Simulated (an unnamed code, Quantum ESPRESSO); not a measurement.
# Al(111), 4 layers, one monolayer of Na on fcc sites: capacitance across a vacuum gap, part 3 of 6

Wanted: the capacitance of Al(111), 4 layers, one monolayer of Na on fcc sites by the effective screening medium.

Quantum ESPRESSO 7.5; plane-wave DFT, PBE, GBRV ultrasoft pseudopotentials; geometry by the unnamed code with PAW datasets.

So far. Step 3 (SCF with pw.x: charge -0.0213 e): Inside the slab this potential holds the local part of the pseudopotentials, which can be repulsive at the nuclei; only its value in the vacuum has a meaning of its own. Step 3 (SCF with pw.x: charge -0.0213 e): Gauss's law asks for a slope of 180.95 q/A = -0.543 eV/Å in the gap; the run gives -0.516.

## Step 4: Self-consistent run: charge -0.0107 e

The charge is stepped; where the run before has converged, its density is the start.

q1.in

```
&control
  prefix = 'q1'
  outdir = './out'
  pseudo_dir = './pseudo'
  calculation = 'scf'
  tprnfor = .true.
/
&system
  ibrav = 0
  nat = 5
  ntyp = 2
  ecutwfc = 40
  ecutrho = 200
  occupations = 'smearing'
  smearing = 'mv'
  degauss = 0.02
  assume_isolated = 'esm'
  esm_bc = 'bc3'
  tot_charge = -0.0107
/
&electrons
  conv_thr = 1e-08
  mixing_beta = 0.4
  electron_maxstep = 120
  mixing_mode = 'local-TF'
  startingpot = 'file'
/
ATOMIC_SPECIES
  Al  26.9815  al_pbe_v1.uspp.F.UPF
  Na  22.9898  na_pbe_v1.5.uspp.F.UPF
CELL_PARAMETERS angstrom
  2.86378246382125 0.00000000000000 0.00000000000000
  1.43189123191063 2.48010836458159 0.00000000000000
  0.00000000000000 0.00000000000000 25.01480577070000
ATOMIC_POSITIONS crystal
  Al  -0.000000000000 -0.000000000000 -0.083461359830
  Al  0.333333333333 0.333333333333 0.010014024870
  Al  0.666666666667 0.666666666667 0.101837059967
  Al  -0.000000000000 -0.000000000000 0.195082409904
  Na  0.333333333333 0.333333333333 0.309495495447
K_POINTS automatic
  12 12 1 0 0 0
```

Command:

```sh
> cp -r out/q0.save out/q1.save
> OMP_NUM_THREADS=1 mpirun -n 2 pw.x -nk 2 -in q1.in > q1.out
```

Output:

```text
[banner, memory and clock lines left out]
Program PWSCF v.7.5 starts
[...]
Message from routine setup:
[...]
number of electrons       =        21.01
     number of Kohn-Sham states=           15
     kinetic-energy cutoff     =      40.0000  Ry
     charge density cutoff     =     200.0000  Ry
[...]
number of k points=    19  Marzari-Vanderbilt smearing, width (Ry)=  0.0200
[...]
Dense  grid:    57153 G-vectors     FFT dimensions: (  25,  25, 216)
[...]
The initial density is read from file :
[...]
negative rho (up, down):  9.583E-05 0.000E+00
     Starting wfcs are   21 randomized atomic wfcs
[...]
negative rho (up, down):  7.842E-05 0.000E+00
[...]
estimated scf accuracy    <       0.45360069 Ry
[...]
negative rho (up, down):  4.739E-05 0.000E+00
[...]
estimated scf accuracy    <       0.07969512 Ry
[...]
negative rho (up, down):  5.231E-06 0.000E+00
[...]
estimated scf accuracy    <       0.01730302 Ry
[...]
negative rho (up, down):  8.953E-07 0.000E+00
[...]
estimated scf accuracy    <       0.00272697 Ry
[...]
negative rho (up, down):  6.283E-07 0.000E+00
[...]
estimated scf accuracy    <       0.00017719 Ry
[...]
negative rho (up, down):  6.624E-07 0.000E+00
[...]
estimated scf accuracy    <       0.00026640 Ry
[...]
negative rho (up, down):  4.548E-05 0.000E+00
[...]
estimated scf accuracy    <       0.00065391 Ry
[...]
negative rho (up, down):  2.697E-08 0.000E+00
[...]
estimated scf accuracy    <       0.01490944 Ry
[...]
negative rho (up, down):  3.370E-08 0.000E+00
[...]
estimated scf accuracy    <       0.00237344 Ry
[...]
negative rho (up, down):  5.673E-08 0.000E+00
[...]
estimated scf accuracy    <       0.00023893 Ry
[...]
negative rho (up, down):  6.694E-08 0.000E+00
[...]
estimated scf accuracy    <       0.00023869 Ry
[...]
negative rho (up, down):  1.033E-07 0.000E+00
[...]
estimated scf accuracy    <       0.00058630 Ry
[...]
negative rho (up, down):  4.007E-05 0.000E+00
[...]
estimated scf accuracy    <       0.00066377 Ry
[...]
negative rho (up, down):  3.595E-05 0.000E+00
[...]
estimated scf accuracy    <       0.00011834 Ry
[...]
negative rho (up, down):  5.738E-05 0.000E+00
[...]
estimated scf accuracy    <       0.00003959 Ry
[...]
negative rho (up, down):  7.020E-05 0.000E+00
[...]
estimated scf accuracy    <       0.00013119 Ry
[...]
negative rho (up, down):  9.146E-05 0.000E+00
[...]
estimated scf accuracy    <       0.00009265 Ry
[...]
negative rho (up, down):  8.392E-05 0.000E+00
[...]
estimated scf accuracy    <       0.00004462 Ry
[...]
negative rho (up, down):  8.209E-05 0.000E+00
[...]
estimated scf accuracy    <       0.00003655 Ry
[...]
negative rho (up, down):  1.298E-04 0.000E+00
[...]
estimated scf accuracy    <       0.00003832 Ry
[...]
negative rho (up, down):  9.731E-05 0.000E+00
[...]
estimated scf accuracy    <       0.00003722 Ry
[...]
negative rho (up, down):  9.811E-05 0.000E+00
[...]
estimated scf accuracy    <       0.00003040 Ry
[...]
negative rho (up, down):  9.236E-05 0.000E+00
[...]
estimated scf accuracy    <       0.00003346 Ry
[...]
negative rho (up, down):  6.809E-05 0.000E+00
[...]
estimated scf accuracy    <       0.00003470 Ry
[...]
negative rho (up, down):  9.840E-05 0.000E+00
[...]
estimated scf accuracy    <       0.00000130 Ry
[...]
negative rho (up, down):  9.556E-05 0.000E+00
[...]
estimated scf accuracy    <       0.00000371 Ry
[...]
negative rho (up, down):  1.067E-04 0.000E+00
[...]
estimated scf accuracy    <       0.00000160 Ry
[...]
negative rho (up, down):  1.035E-04 0.000E+00
[...]
estimated scf accuracy    <       0.00000115 Ry
[...]
negative rho (up, down):  8.975E-05 0.000E+00
[...]
estimated scf accuracy    <       0.00000026 Ry
[...]
negative rho (up, down):  1.038E-04 0.000E+00
[...]
estimated scf accuracy    <       0.00000165 Ry
[...]
negative rho (up, down):  1.043E-04 0.000E+00
[...]
estimated scf accuracy    <       0.00000028 Ry
[...]
negative rho (up, down):  1.003E-04 0.000E+00
[...]
estimated scf accuracy    <       0.00000002 Ry
[...]
negative rho (up, down):  1.001E-04 0.000E+00
[...]
estimated scf accuracy    <       0.00000013 Ry
[...]
negative rho (up, down):  1.013E-04 0.000E+00
[...]
estimated scf accuracy    <       0.00000001 Ry
[...]
negative rho (up, down):  1.002E-04 0.000E+00
[...]
estimated scf accuracy    <       0.00000003 Ry
[...]
negative rho (up, down):  1.003E-04 0.000E+00
[...]
estimated scf accuracy    <       0.00000002 Ry
[...]
negative rho (up, down):  1.001E-04 0.000E+00
[...]
the Fermi energy is    -2.7681 ev
!    total energy              =    -122.10499559 Ry
     estimated scf accuracy    <          6.9E-09 Ry
     smearing contrib. (-TS)   =       0.00027962 Ry
     internal energy E=F+TS    =    -122.10527521 Ry
[...]
one-electron contribution =   -5254.41217067 Ry
     hartree contribution      =    2627.42928898 Ry
     xc contribution           =     -31.42747872 Ry
     ewald contribution        =    2536.30508520 Ry
     convergence has been achieved in  37 iterations
     negative rho (up, down):  1.001E-04 0.000E+00
[...]
Total force =     0.000460     Total SCF correction =     0.000154
[...]
```

Hardware: 2 MPI ranks of Intel Xeon Platinum 8375C at 2.90GHz (Ice Lake), shared host.

Numbers from this step:

* Fermi energy: -2.768 eV
* slope of the potential below: -0.005540 eV/Å
* vacuum line at the lower end of the cell, over the Fermi level: 4.123 eV
* slope of the potential above: -0.2524 eV/Å
* vacuum line at the upper end of the cell, over the Fermi level: 2.774 eV

The electrode's potential over the Fermi level goes from 2.141 to 2.774 eV, the far face's from 4.145 to 4.123 eV.

## Step 5: Self-consistent run

q2.in is the input of step 4 with these lines changed:

```diff
@@ -1,3 +1,3 @@
 &control
-  prefix = 'q1'
+  prefix = 'q2'
   outdir = './out'
@@ -18,3 +18,3 @@
   esm_bc = 'bc3'
-  tot_charge = -0.0107
+  tot_charge = 0.0
 /
```

Command:

```sh
> cp -r out/q1.save out/q2.save
> OMP_NUM_THREADS=1 mpirun -n 2 pw.x -nk 2 -in q2.in > q2.out
```

Output:

```text
[banner, memory and clock lines left out]
Program PWSCF v.7.5 starts
[...]
Message from routine setup:
[...]
number of electrons       =        21.00
     number of Kohn-Sham states=           15
     kinetic-energy cutoff     =      40.0000  Ry
     charge density cutoff     =     200.0000  Ry
[...]
number of k points=    19  Marzari-Vanderbilt smearing, width (Ry)=  0.0200
[...]
Dense  grid:    57153 G-vectors     FFT dimensions: (  25,  25, 216)
[...]
The initial density is read from file :
[...]
negative rho (up, down):  1.000E-04 0.000E+00
     Starting wfcs are   21 randomized atomic wfcs
[...]
negative rho (up, down):  7.691E-05 0.000E+00
[...]
estimated scf accuracy    <       0.45096123 Ry
[...]
negative rho (up, down):  4.999E-05 0.000E+00
[...]
estimated scf accuracy    <       0.08542619 Ry
[...]
negative rho (up, down):  7.823E-06 0.000E+00
[...]
estimated scf accuracy    <       0.01637657 Ry
[...]
negative rho (up, down):  1.462E-06 0.000E+00
[...]
estimated scf accuracy    <       0.00257877 Ry
[...]
negative rho (up, down):  1.040E-06 0.000E+00
[...]
estimated scf accuracy    <       0.00018262 Ry
[...]
negative rho (up, down):  1.037E-06 0.000E+00
[...]
estimated scf accuracy    <       0.00028339 Ry
[...]
negative rho (up, down):  2.313E-05 0.000E+00
[...]
estimated scf accuracy    <       0.00072430 Ry
[...]
negative rho (up, down):  4.692E-08 0.000E+00
[...]
estimated scf accuracy    <       0.01426047 Ry
[...]
negative rho (up, down):  4.838E-08 0.000E+00
[...]
estimated scf accuracy    <       0.00071285 Ry
[...]
negative rho (up, down):  6.779E-08 0.000E+00
[...]
estimated scf accuracy    <       0.00038890 Ry
[...]
negative rho (up, down):  6.816E-08 0.000E+00
[...]
estimated scf accuracy    <       0.00030051 Ry
[...]
negative rho (up, down):  7.441E-08 0.000E+00
[...]
estimated scf accuracy    <       0.00049513 Ry
[...]
negative rho (up, down):  9.350E-06 0.000E+00
[...]
estimated scf accuracy    <       0.00056442 Ry
[...]
negative rho (up, down):  4.029E-05 0.000E+00
[...]
estimated scf accuracy    <       0.00006102 Ry
[...]
negative rho (up, down):  5.565E-05 0.000E+00
[...]
estimated scf accuracy    <       0.00006951 Ry
[...]
negative rho (up, down):  5.389E-05 0.000E+00
[...]
estimated scf accuracy    <       0.00012795 Ry
[...]
negative rho (up, down):  6.876E-05 0.000E+00
[...]
estimated scf accuracy    <       0.00005754 Ry
[...]
negative rho (up, down):  8.563E-05 0.000E+00
[...]
estimated scf accuracy    <       0.00001499 Ry
[...]
negative rho (up, down):  8.389E-05 0.000E+00
[...]
estimated scf accuracy    <       0.00000910 Ry
[...]
negative rho (up, down):  8.071E-05 0.000E+00
[...]
estimated scf accuracy    <       0.00000686 Ry
[...]
negative rho (up, down):  7.836E-05 0.000E+00
[...]
estimated scf accuracy    <       0.00000726 Ry
[...]
negative rho (up, down):  9.680E-05 0.000E+00
[...]
estimated scf accuracy    <       0.00000280 Ry
[...]
negative rho (up, down):  9.966E-05 0.000E+00
[...]
estimated scf accuracy    <       0.00000084 Ry
[...]
negative rho (up, down):  1.012E-04 0.000E+00
[...]
estimated scf accuracy    <       0.00000259 Ry
[...]
negative rho (up, down):  1.045E-04 0.000E+00
[...]
estimated scf accuracy    <       0.00000282 Ry
[...]
negative rho (up, down):  1.042E-04 0.000E+00
[...]
estimated scf accuracy    <       0.00000191 Ry
[...]
negative rho (up, down):  1.046E-04 0.000E+00
[...]
estimated scf accuracy    <       0.00000154 Ry
[...]
negative rho (up, down):  1.047E-04 0.000E+00
[...]
estimated scf accuracy    <       0.00000178 Ry
[...]
negative rho (up, down):  1.052E-04 0.000E+00
[...]
estimated scf accuracy    <       0.00000158 Ry
[...]
negative rho (up, down):  1.001E-04 0.000E+00
[...]
estimated scf accuracy    <       0.00000122 Ry
[...]
negative rho (up, down):  1.007E-04 0.000E+00
[...]
estimated scf accuracy    <       0.00000052 Ry
[...]
negative rho (up, down):  1.021E-04 0.000E+00
[...]
estimated scf accuracy    <       0.00000049 Ry
[...]
negative rho (up, down):  1.037E-04 0.000E+00
[...]
estimated scf accuracy    <       0.00000006 Ry
[...]
negative rho (up, down):  1.027E-04 0.000E+00
[...]
estimated scf accuracy    <       0.00000001 Ry
[...]
negative rho (up, down):  1.044E-04 0.000E+00
[...]
the Fermi energy is    -3.4431 ev
!    total energy              =    -122.10133727 Ry
     estimated scf accuracy    <          7.4E-09 Ry
     smearing contrib. (-TS)   =       0.00022267 Ry
     internal energy E=F+TS    =    -122.10155994 Ry
[...]
one-electron contribution =   -5253.36807809 Ry
     hartree contribution      =    2626.38593340 Ry
     xc contribution           =     -31.42450046 Ry
     ewald contribution        =    2536.30508520 Ry
     convergence has been achieved in  35 iterations
     negative rho (up, down):  1.044E-04 0.000E+00
[...]
Total force =     0.000455     Total SCF correction =     0.000182
[...]
```

This step gave:

| Property | Result |
| --- | --- |
| Fermi energy | -3.443 eV |
| slope of the potential below | -0.003885 eV/Å |
| vacuum line at the lower end of the cell, over the Fermi level | 4.116 eV |
| slope of the potential above | 0.01538 eV/Å |
| vacuum line at the upper end of the cell, over the Fermi level | 3.448 eV |

The run needed 35 iterations to bring the estimated error under 1e-08 Ry.

The electrode's potential over the Fermi level goes from 2.774 to 3.448 eV, the far face's from 4.123 to 4.116 eV.

## Step 6: Ground state: charge 0.0107 e

q3.in is the input of step 5 with these lines changed:

```diff
@@ -1,3 +1,3 @@
 &control
-  prefix = 'q2'
+  prefix = 'q3'
   outdir = './out'
@@ -18,3 +18,3 @@
   esm_bc = 'bc3'
-  tot_charge = 0.0
+  tot_charge = 0.0107
 /
```

Command:

```sh
> cp -r out/q2.save out/q3.save
> OMP_NUM_THREADS=1 mpirun -n 2 pw.x -nk 2 -in q3.in > q3.out
```

Output:

```text
[banner, memory and clock lines left out]
Program PWSCF v.7.5 starts
[...]
Message from routine setup:
[...]
number of electrons       =        20.99
     number of Kohn-Sham states=           14
     kinetic-energy cutoff     =      40.0000  Ry
     charge density cutoff     =     200.0000  Ry
[...]
number of k points=    19  Marzari-Vanderbilt smearing, width (Ry)=  0.0200
[...]
Dense  grid:    57153 G-vectors     FFT dimensions: (  25,  25, 216)
[...]
The initial density is read from file :
[...]
negative rho (up, down):  1.043E-04 0.000E+00
     Starting wfcs are   21 randomized atomic wfcs
[...]
negative rho (up, down):  7.415E-05 0.000E+00
[...]
estimated scf accuracy    <       0.43057088 Ry
[...]
negative rho (up, down):  5.427E-05 0.000E+00
[...]
estimated scf accuracy    <       0.08902619 Ry
[...]
negative rho (up, down):  1.058E-05 0.000E+00
[...]
estimated scf accuracy    <       0.01409267 Ry
[...]
negative rho (up, down):  2.242E-06 0.000E+00
[...]
estimated scf accuracy    <       0.00280918 Ry
[...]
negative rho (up, down):  2.196E-06 0.000E+00
[...]
estimated scf accuracy    <       0.00059324 Ry
[...]
negative rho (up, down):  8.594E-07 0.000E+00
[...]
estimated scf accuracy    <       0.00065130 Ry
[...]
negative rho (up, down):  1.437E-07 0.000E+00
[...]
estimated scf accuracy    <       0.00057626 Ry
[...]
negative rho (up, down):  2.103E-07 0.000E+00
[...]
estimated scf accuracy    <       0.00319615 Ry
[...]
negative rho (up, down):  3.588E-07 0.000E+00
[...]
estimated scf accuracy    <       0.00291835 Ry
[...]
negative rho (up, down):  2.559E-06 0.000E+00
[...]
estimated scf accuracy    <       0.00388849 Ry
[...]
negative rho (up, down):  5.075E-06 0.000E+00
[...]
estimated scf accuracy    <       0.00585889 Ry
[...]
negative rho (up, down):  3.153E-06 0.000E+00
[...]
estimated scf accuracy    <       0.00723462 Ry
[...]
negative rho (up, down):  1.226E-05 0.000E+00
[...]
estimated scf accuracy    <       0.00798622 Ry
[...]
negative rho (up, down):  8.206E-06 0.000E+00
[...]
estimated scf accuracy    <       0.00175750 Ry
[...]
negative rho (up, down):  2.064E-05 0.000E+00
[...]
estimated scf accuracy    <       0.00011004 Ry
[...]
negative rho (up, down):  3.880E-05 0.000E+00
[...]
estimated scf accuracy    <       0.00002587 Ry
[...]
negative rho (up, down):  4.040E-05 0.000E+00
[...]
estimated scf accuracy    <       0.00006805 Ry
[...]
negative rho (up, down):  6.174E-05 0.000E+00
[...]
estimated scf accuracy    <       0.00005608 Ry
[...]
negative rho (up, down):  8.830E-05 0.000E+00
[...]
estimated scf accuracy    <       0.00002700 Ry
[...]
negative rho (up, down):  9.742E-05 0.000E+00
[...]
estimated scf accuracy    <       0.00000617 Ry
[...]
negative rho (up, down):  9.651E-05 0.000E+00
[...]
estimated scf accuracy    <       0.00000235 Ry
[...]
negative rho (up, down):  1.011E-04 0.000E+00
[...]
estimated scf accuracy    <       0.00000129 Ry
[...]
negative rho (up, down):  9.457E-05 0.000E+00
[...]
estimated scf accuracy    <       0.00000083 Ry
[...]
negative rho (up, down):  1.027E-04 0.000E+00
[...]
estimated scf accuracy    <       0.00000065 Ry
[...]
negative rho (up, down):  1.071E-04 0.000E+00
[...]
estimated scf accuracy    <       0.00000050 Ry
[...]
negative rho (up, down):  1.068E-04 0.000E+00
[...]
estimated scf accuracy    <       0.00000008 Ry
[...]
negative rho (up, down):  1.070E-04 0.000E+00
[...]
estimated scf accuracy    <       0.00000003 Ry
[...]
negative rho (up, down):  1.069E-04 0.000E+00
[...]
estimated scf accuracy    <       0.00000003 Ry
[...]
negative rho (up, down):  1.069E-04 0.000E+00
[...]
estimated scf accuracy    <       0.00000003 Ry
[...]
negative rho (up, down):  1.084E-04 0.000E+00
[...]
the Fermi energy is    -4.1472 ev
!    total energy              =    -122.09748055 Ry
     estimated scf accuracy    <          7.5E-09 Ry
     smearing contrib. (-TS)   =       0.00016444 Ry
     internal energy E=F+TS    =    -122.09764500 Ry
[...]
one-electron contribution =   -5252.27112095 Ry
     hartree contribution      =    2625.28981728 Ry
     xc contribution           =     -31.42142653 Ry
     ewald contribution        =    2536.30508520 Ry
     convergence has been achieved in  30 iterations
     negative rho (up, down):  1.084E-04 0.000E+00
[...]
Total force =     0.000492     Total SCF correction =     0.000191
[...]
```

Numbers from this step:

* Fermi energy: -4.147 eV
* vacuum line at the lower end of the cell, over the Fermi level: 4.100 eV
* slope of the potential above: 0.2846 eV/Å
* vacuum line at the upper end of the cell, over the Fermi level: 4.151 eV

The electrode's potential over the Fermi level goes from 3.448 to 4.151 eV, the far face's from 4.116 to 4.100 eV.

(Part 3 of 6 ends here.)

[Logs are printed without paths, hosts, clocks, repeated set-up lines and the standing remarks that a program may print on its own settings, such as how far it seeks lower states.]

[Hosts, paths, dates, database ids (printed as entryN), source tags and the programs' standing remarks are cut or masked in the printed files.]

[Maps of the electrostatic potential energy from the unnamed code leave out the sawtooth potential of an applied field or a dipole correction, so their vacuum need not be flat; planar profiles and work functions include it.]
